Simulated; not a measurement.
# Band edges and screening of 1T-MI₂ layers

How do lattice constant, gap, band edges against the vacuum and out-of-plane screening change with the metal?

**Method.** Plane waves with PAW datasets (the program's set soft_2), PBE with D3(BJ) or D4 dispersion as listed, spin-polarised where a moment is listed. Cell and atoms are relaxed, then single points with 18 Å of vacuum and a dipole correction give the bands along the symmetry path and the vacuum levels; the slope of the dipole p over the fields up to 0.1 V/Å along the normal (atoms held, so electronic screening alone; stronger fields, where run, are left out of the fit) is quoted as p/(ε₀AE), the thickness of a perfect conductor with the same dipole.

Results:

```tsv
layer	upper / lower face	dispersion	moment (μB a cell)	a (Å)	gap (eV)	ionisation energy (eV)	affinity (eV)	work function (eV)	vacuum step (eV)	outer atoms apart (Å)	equivalent conductor (Å)
1T-NiI2	I / I	D3	2.0	3.91	0.29	5.11	4.82	-	0.00	3.03	5.37
1T-FeI2	I / I	D3	4.0	3.96	none	-	-	4.87	0.00	3.26	5.46
1T-MnI2	I / I	D3	5.0	4.08	1.01	5.31	4.29	-	0.00	3.33	5.41
1T-MgI2	I / I	D3	-	4.13	3.64	6.34	2.70	-	0.00	3.36	5.23
1T-GeI2	I / I	D4	-	4.21	2.15	5.77	3.63	-	0.00	3.52	5.70
1T-HgI2	I / I	D3	-	4.29	1.36	6.06	4.70	-	0.00	3.52	5.64
1T-CaI2	I / I	D3	-	4.44	3.79	6.64	2.85	-	0.00	3.58	5.17
1T-SnI2	I / I	D3	-	4.47	2.08	5.83	3.75	-	0.00	3.76	5.77
1T-SrI2	I / I	D3	-	4.72	4.21	6.85	2.64	-	0.00	3.66	5.06
```

What this shows: The rows are sorted by lattice constant, from 3.91 Å (1T-NiI2) to 4.72 Å (1T-SrI2). 8 of the 9 layers have a gap over 0.05 eV, from 0.29 eV (1T-NiI2) to 4.21 eV (1T-SrI2). The equivalent conductor thickness less the distance between the outer atoms runs from +1.4 to +2.3 Å. Among these the gap rises loosely with the lattice constant (correlation 0.72). The ionisation energy rises loosely with it (correlation 0.81). Ionisation energies run from 5.11 eV (1T-NiI2) to 6.85 eV (1T-SrI2). 1T-NiI2, 1T-FeI2 and 1T-MnI2 keep a moment.

**Limits.** PBE gaps usually lie under quasiparticle gaps, and spin-orbit coupling and excitons are left out. The layers are built from prototypes, and no phonons were run to test their stability; OH-capped layers and open-shell layers run without spin are not listed. In the rows with elements from Sb on, spin-orbit coupling can change gaps by tenths of an eV. D3 and D4 rows are mixed, which blurs small differences in the lattice constant. Spin-polarised layers come from one ferromagnetic start in the smallest cell, without a Hubbard term, so a missing gap can be the functional's fault. The table is a selection: not every member that was run is listed.

Wall times in the study that this comes from, which may hold more runs than are used here (3 atoms, cutoff 420 eV), on shared hosts:

| run | level | formula | k-mesh | hardware | runs | wall time |
| --- | --- | --- | --- | --- | --- | --- |
| cell relaxation | PBE-D3(BJ), spin-polarised | NiI2 | 12×12×1 | 2 threads of Intel Xeon Platinum 8259CL at 2.50GHz (Skylake/Cascade Lake) | 1 | 2.8 min |
| SCF, bands and DOS | PBE-D3(BJ), spin-polarised | NiI2 | 12×12×1 | 2 threads of Intel Xeon Platinum 8259CL at 2.50GHz (Skylake/Cascade Lake) | 1 | 43 s |
| SCF and bands | PBE-D3(BJ), spin-polarised | NiI2 | 12×12×1 | 2 threads of Intel Xeon Platinum 8259CL at 2.50GHz (Skylake/Cascade Lake) | 2 | 42 s each |
| cell relaxation | PBE-D3(BJ), spin-polarised | FeI2 | 12×12×1 | 4 threads of Intel Xeon Platinum 8488C (Sapphire Rapids) | 1 | 2 min |
| SCF, bands and DOS | PBE-D3(BJ), spin-polarised | FeI2 | 18×18×1 | 4 threads of Intel Xeon Platinum 8488C (Sapphire Rapids) | 1 | 23 s |
| SCF and bands | PBE-D3(BJ), spin-polarised | FeI2 | 18×18×1 | 4 threads of Intel Xeon Platinum 8488C (Sapphire Rapids) | 2 | 23 s each |
| cell relaxation | PBE-D3(BJ), spin-polarised | MnI2 | 12×12×1 | 2 threads of Intel Xeon Platinum 8488C (Sapphire Rapids) | 1 | 2.2 min |
| SCF, bands and DOS | PBE-D3(BJ), spin-polarised | MnI2 | 12×12×1 | 2 threads of Intel Xeon Platinum 8488C (Sapphire Rapids) | 1 | 32 s |
| SCF and bands | PBE-D3(BJ), spin-polarised | MnI2 | 12×12×1 | 2 threads of Intel Xeon Platinum 8488C (Sapphire Rapids) | 2 | 34 to 35 s each |
| cell relaxation | PBE-D3(BJ) | MgI2; SrI2 | 12×12×1 | 2 threads of Arm Neoverse V2 | 2 | 53 to 56 s each |
| SCF, bands and DOS | PBE-D3(BJ) | MgI2; SrI2 | 12×12×1 | 2 threads of Arm Neoverse V2 | 2 | 17 to 20 s each |
| SCF and bands | PBE-D3(BJ) | MgI2; SrI2 | 12×12×1 | 2 threads of Arm Neoverse V2 | 4 | 16 to 19 s each |
| cell relaxation | PBE-D4 | GeI2 | 12×12×1 | 4 threads of Intel Xeon at 2.70GHz | 1 | 82 s |
| SCF, bands and DOS | PBE-D4 | GeI2 | 12×12×1 | 4 threads of Intel Xeon at 2.70GHz | 2 | 21 to 24 s each |
| SCF and bands | PBE-D4 | GeI2 | 12×12×1 | 4 threads of Intel Xeon at 2.70GHz | 3 | 14 to 18 s each |
| SCF and bands | PBE, spin-orbit | GeI2 | 12×12×1 | 4 threads of Intel Xeon at 2.70GHz | 2 | 79 to 99 s each |
| cell relaxation | PBE-D3(BJ) | HgI2 | 12×12×1 | 2 threads of AMD EPYC 9R45 (Zen 5) | 1 | 33 s |
| SCF, bands and DOS | PBE-D3(BJ) | HgI2 | 18×18×1 | 2 threads of AMD EPYC 9R45 (Zen 5) | 1 | 9.9 s |
| SCF and bands | PBE-D3(BJ) | HgI2 | 18×18×1 | 2 threads of AMD EPYC 9R45 (Zen 5) | 2 | 9.4 s each |
| cell relaxation | PBE-D3(BJ) | CaI2 | 12×12×1 | 2 threads of Intel Xeon Platinum 8488C (Sapphire Rapids) | 1 | 55 s |
| SCF, bands and DOS | PBE-D3(BJ) | CaI2 | 12×12×1 | 2 threads of Intel Xeon Platinum 8488C (Sapphire Rapids) | 1 | 21 s |
| SCF and bands | PBE-D3(BJ) | CaI2 | 12×12×1 | 2 threads of Intel Xeon Platinum 8488C (Sapphire Rapids) | 2 | 14 to 16 s each |
| cell relaxation | PBE-D3(BJ) | SnI2 | 12×12×1 | 2 threads of Arm Neoverse V1 | 1 | 2 min |
| SCF, bands and DOS | PBE-D3(BJ) | SnI2 | 12×12×1 | 2 threads of Arm Neoverse V1 | 1 | 24 s |
| SCF and bands | PBE-D3(BJ) | SnI2 | 12×12×1 | 2 threads of Arm Neoverse V1 | 2 | 24 s each |

[Logs are printed without paths, hosts, clocks, repeated set-up lines and the standing remarks that a program may print on its own settings, such as how far it seeks lower states.]
